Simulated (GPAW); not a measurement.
# Screening of a field by 1T-NiSe2 monolayer

Aim: the dipole that a field along the normal induces in 1T-NiSe2 monolayer.

Method: GPAW, PAW setups; layer in a repeated cell with vacuum, relaxation of atoms and in-plane cell, in the first sound run; inputs show where later runs differ, in GPAW 26.7.0.

## 1. Starting point

The cell holds 3 atoms: 2 Se and 1 Ni. Cell: a = 3.550 Å, b = 3.550 Å, c = 20.241 Å, α = 90.0°, β = 90.0°, γ = 120.0°. Vacuum lies along c.

## 2. Relaxation

The atoms are relaxed first, since the surface dipole, and with it the work function, follows the positions of the outer layers.

run.py

```python
import json
import numpy as np
from ase import Atoms
from ase.filters import FrechetCellFilter
from ase.optimize import BFGS
from gpaw import GPAW, PW

slab = Atoms(
    ['Se', 'Ni', 'Se'],
    positions=[
        [1.77500, 1.02480, 9.00000],
        [0.00000, 0.00000, 10.12074],
        [-0.00000, 2.04959, 11.24148]],
    cell=[[3.55, 0.0, 0.0], [-1.775, 3.07439, 0.0], [0.0, 0.0, 20.2415]],
    pbc=[True, True, True])

slab.calc = GPAW(mode=PW(600), xc='PBE', kpts={'size': (9, 9, 1), 'gamma': True},
                 occupations={'name': 'fermi-dirac', 'width': 0.05}, nbands='160%',
                 convergence={'density': 1e-05}, maxiter=200,
                 symmetry={'tolerance': 1e-3}, txt='slab.txt')
result = {}
# The in-plane cell is free; stress needs a cell that repeats along all three vectors
path = []
opt = BFGS(FrechetCellFilter(slab, mask=[1, 1, 0, 0, 0, 1]), maxstep=0.2)
opt.attach(lambda: path.append((slab.get_potential_energy(), slab.positions.tolist(), slab.get_forces().tolist())))
result['relaxed'] = bool(opt.run(fmax=0.02, steps=45))
result['path'] = path
result['cell'] = slab.cell.tolist()
print('in-plane lattice', slab.cell.cellpar().round(4)[[0, 1, 5]])
energy = slab.get_potential_energy()
fermi = slab.calc.get_fermi_level()
v = slab.calc.get_electrostatic_potential().mean((0, 1)) - fermi
n = slab.calc.get_pseudo_density().mean((0, 1))
L = slab.cell[2, 2]
z = np.arange(len(v)) * L / len(v)
low, high = slab.positions[:, 2].min(), slab.positions[:, 2].max()
below, above = np.interp([low - 6.8, high + 6.8], z, v)
slopes = [np.interp(x, z, np.gradient(v, z)) for x in (low - 6.8, high + 6.8)]
eps = np.array([[slab.calc.get_eigenvalues(k, s) for k in range(len(slab.calc.get_ibz_k_points()))]
                for s in range(slab.calc.get_number_of_spins())]) - fermi
top, bottom = eps[eps < 0].max(), eps[eps > 0].min()
dipole = slab.get_dipole_moment()[2]
print(f'energy {energy:.4f} eV, Fermi level {fermi:.4f} eV, dipole {dipole:.5f} e A')
print(f'potential 6.8 A off the faces, from the Fermi level: lower {below:.4f} eV, upper {above:.4f} eV')
print(f'slope of the potential there: lower {slopes[0]:.5f}, upper {slopes[1]:.5f} eV/A')
print(f'nearest levels on the mesh: {top:.4f} and {bottom:.4f} eV')
print('magnetic moment', round(slab.get_magnetic_moment(), 3))
result.update(energy=energy, fermi=fermi, dipole=dipole, below=below, above=above, slopes=slopes, edges=[top, bottom],
              z=z.tolist(), v=v.tolist(), n=n.tolist(), positions=slab.positions.tolist(),
              forces=slab.get_forces(apply_constraint=False).tolist(), moments=slab.get_magnetic_moments().tolist())
json.dump(result, open('result.json', 'w'))
```

Run with:

```console
OMP_NUM_THREADS=1 OPENBLAS_NUM_THREADS=1 python run.py
```

The log of the run:

```text
Step          Energy          fmax
BFGS:    0      -14.833905        1.424499
BFGS:    1      -14.899055        1.077530
BFGS:    2      -14.981337        0.244179
BFGS:    3      -14.985184        0.236377
BFGS:    4      -14.989415        0.264440
BFGS:    5      -14.995038        0.224918
BFGS:    6      -14.999152        0.112060
BFGS:    7      -15.000355        0.034967
BFGS:    8      -15.000469        0.005305
in-plane lattice [  3.5395   3.5395 120.    ]
energy -14.9986 eV, Fermi level -1.9108 eV, dipole -0.00003 e A
potential 6.8 A off the faces, from the Fermi level: lower 4.9722 eV, upper 4.9729 eV
slope of the potential there: lower -0.00015, upper -0.00016 eV/A
nearest levels on the mesh: -0.0671 and 0.1391 eV
magnetic moment 0.0
```

Wall time 6.5 min (1 thread of Arm Neoverse V1, shared host); peak memory 0.44 GiB.

This run has no spin polarisation, although Ni can carry a moment.

This step gave:

- dipole along the normal: -3.24e-5 e·Å
- levels nearest the Fermi level on the mesh: -0.06706, 0.1391 eV from the Fermi level

The electrostatic potential energy of an electron (without an applied field's), less the Fermi level, planar mean by z:

```
z (Å)  electrostatic potential energy of an electron (without an applied field's), less the Fermi level, planar mean (eV)
  0.0                                                                                                                4.97
  0.5                                                                                                                4.97
  1.0                                                                                                                4.97
  1.5                                                                                                                4.97
  2.0                                                                                                                4.97
  2.5                                                                                                                4.97
  3.0                                                                                                                4.97
  3.5                                                                                                                4.97
  4.0                                                                                                                4.97
  4.5                                                                                                                4.97
  5.0                                                                                                                4.97
  5.5                                                                                                                4.97
  6.0                                                                                                                4.96
  6.5                                                                                                                4.92
  7.0                                                                                                                4.77
  7.5                                                                                                                4.12
  8.0                                                                                                                1.35
  8.5                                                                                                               -8.81
  9.0                                                                                                               -16.7
  9.5                                                                                                               -6.78
 10.0                                                                                                               -8.84
 10.5                                                                                                               -6.94
 11.0                                                                                                               -10.9
 11.5                                                                                                               -16.0
 12.0                                                                                                               -2.16
 12.5                                                                                                                3.25
 13.0                                                                                                                4.57
 13.5                                                                                                                4.87
 14.0                                                                                                                4.95
 14.5                                                                                                                4.97
 15.0                                                                                                                4.97
 15.5                                                                                                                4.97
 16.0                                                                                                                4.97
 16.5                                                                                                                4.97
 17.0                                                                                                                4.97
 17.5                                                                                                                4.97
 18.0                                                                                                                4.97
 18.5                                                                                                                4.97
 19.0                                                                                                                4.97
 19.5                                                                                                                4.97
 20.0                                                                                                                4.97
```

The pseudo valence density, planar mean by z:

```
z (Å)  pseudo valence density, planar mean (e/Å³)
  5.5                                      1.4e-4
  6.0                                      5.5e-4
  6.5                                     0.00223
  7.0                                     0.00941
  7.5                                      0.0408
  8.0                                       0.159
  8.5                                       0.326
  9.0                                       0.273
  9.5                                       0.548
 10.0                                        1.78
 10.5                                       0.973
 11.0                                       0.432
 11.5                                       0.236
 12.0                                       0.264
 12.5                                      0.0798
 13.0                                      0.0187
 13.5                                     0.00432
 14.0                                     0.00105
 14.5                                      2.7e-4
 15.0                                      7.0e-5
```

The relaxation lowered the energy of the cell by 0.166 eV (energies extrapolated to zero smearing; the optimiser's log prints free energies). The largest force left on a free atom is 0.0053 eV/Å.

## 3. The slab's potential

With the geometry fixed, the planar mean of the potential gives the vacuum level on each side.

This step: GPAW, PAW setups; slab in vacuum (GPAW 26.7.0).

The cell differs from the one that the last finished run ended in (c 20.241 → 20.495 Å).

run.py, as its differences from that of step 2:

```diff
@@ -3,4 +3,2 @@
 from ase import Atoms
-from ase.filters import FrechetCellFilter
-from ase.optimize import BFGS
 from gpaw import GPAW, PW
@@ -10,21 +8,14 @@
     positions=[
-        [1.77500, 1.02480, 9.00000],
-        [0.00000, 0.00000, 10.12074],
-        [-0.00000, 2.04959, 11.24148]],
-    cell=[[3.55, 0.0, 0.0], [-1.775, 3.07439, 0.0], [0.0, 0.0, 20.2415]],
-    pbc=[True, True, True])
+        [1.76973, 1.02176, 9.00000],
+        [-0.00000, -0.00000, 10.24768],
+        [0.00000, 2.04351, 11.49535]],
+    cell=[[3.53947, 0.0, 0.0], [-1.76973, 3.06527, 0.0], [0.0, 0.0, 20.4954]],
+    pbc=[True, True, False])
 
-slab.calc = GPAW(mode=PW(600), xc='PBE', kpts={'size': (9, 9, 1), 'gamma': True},
+slab.calc = GPAW(mode=PW(400), xc='PBE', kpts={'size': (9, 9, 1), 'gamma': True},
                  occupations={'name': 'fermi-dirac', 'width': 0.05}, nbands='160%',
                  convergence={'density': 1e-05}, maxiter=200,
+                 poissonsolver={'dipolelayer': 'xy'},
                  symmetry={'tolerance': 1e-3}, txt='slab.txt')
 result = {}
-# The in-plane cell is free; stress needs a cell that repeats along all three vectors
-path = []
-opt = BFGS(FrechetCellFilter(slab, mask=[1, 1, 0, 0, 0, 1]), maxstep=0.2)
-opt.attach(lambda: path.append((slab.get_potential_energy(), slab.positions.tolist(), slab.get_forces().tolist())))
-result['relaxed'] = bool(opt.run(fmax=0.02, steps=45))
-result['path'] = path
-result['cell'] = slab.cell.tolist()
-print('in-plane lattice', slab.cell.cellpar().round(4)[[0, 1, 5]])
 energy = slab.get_potential_energy()
```

The log of the run:

```text
energy -14.9414 eV, Fermi level -1.9488 eV, dipole -0.00024 e A
potential 6.8 A off the faces, from the Fermi level: lower 4.9696 eV, upper 4.9771 eV
slope of the potential there: lower -0.00003, upper 0.00003 eV/A
nearest levels on the mesh: -0.0685 and 0.1403 eV
magnetic moment 0.0
```

Wall time 34 s (1 thread); peak memory 0.19 GiB.

This step gave:

```yaml
dipole_along_the_normal: -2.44e-4 e·Å
levels_nearest_the_fermi_level_on_the_mesh: -0.06850, 0.1403 eV from the Fermi level
upper_work_function: 4.977 eV
lower_work_function: 4.970 eV
```

The electrostatic potential energy of an electron (without an applied field's), less the Fermi level, planar mean by z:

```
z (Å)  electrostatic potential energy of an electron (without an applied field's), less the Fermi level, planar mean (eV)
    0                                                                                                                4.97
    1                                                                                                                4.97
    2                                                                                                                4.97
    3                                                                                                                4.97
    4                                                                                                                4.97
    5                                                                                                                4.97
    6                                                                                                                4.96
    7                                                                                                                4.82
    8                                                                                                                2.46
    9                                                                                                               -17.6
   10                                                                                                               -7.95
   11                                                                                                               -8.25
   12                                                                                                               -5.05
   13                                                                                                                4.39
   14                                                                                                                4.94
   15                                                                                                                4.97
   16                                                                                                                4.98
   17                                                                                                                4.98
   18                                                                                                                4.98
   19                                                                                                                4.98
   20                                                                                                                4.98
```

The pseudo valence density, planar mean by z:

```
z (Å)  pseudo valence density, planar mean (e/Å³)
 0.00                                           0
 0.64                                           0
 1.07                                           0
 1.71                                           0
 2.13                                           0
 2.78                                           0
 3.20                                           0
 3.84                                      2.8e-6
 4.48                                      5.3e-6
 4.91                                      1.9e-5
 5.55                                      1.1e-4
 5.98                                      3.6e-4
 6.62                                     0.00211
 7.05                                     0.00719
 7.69                                      0.0471
 8.33                                       0.244
 8.75                                       0.303
 9.39                                       0.449
 9.82                                       0.813
10.46                                        1.54
10.89                                       0.515
11.53                                       0.200
11.96                                       0.330
12.60                                      0.0861
13.24                                      0.0134
13.66                                     0.00388
14.30                                      6.4e-4
14.73                                      2.0e-4
15.37                                      3.7e-5
15.80                                      1.3e-5
16.44                                           0
17.08                                      2.0e-6
17.51                                           0
18.15                                           0
18.57                                           0
19.21                                           0
19.64                                           0
20.28                                           0
```

The potential is flat to 3.5e-5 eV/Å where it is read, so the vacuum is wide enough.

(Part 1 of 2 ends here.)

[Logs are printed without paths, hosts, clocks, repeated set-up lines and the standing remarks that a program may print on its own settings, such as how far it seeks lower states.]

[Hosts, paths, dates, database ids (printed as entryN), source tags and the programs' standing remarks are cut or masked in the printed files.]
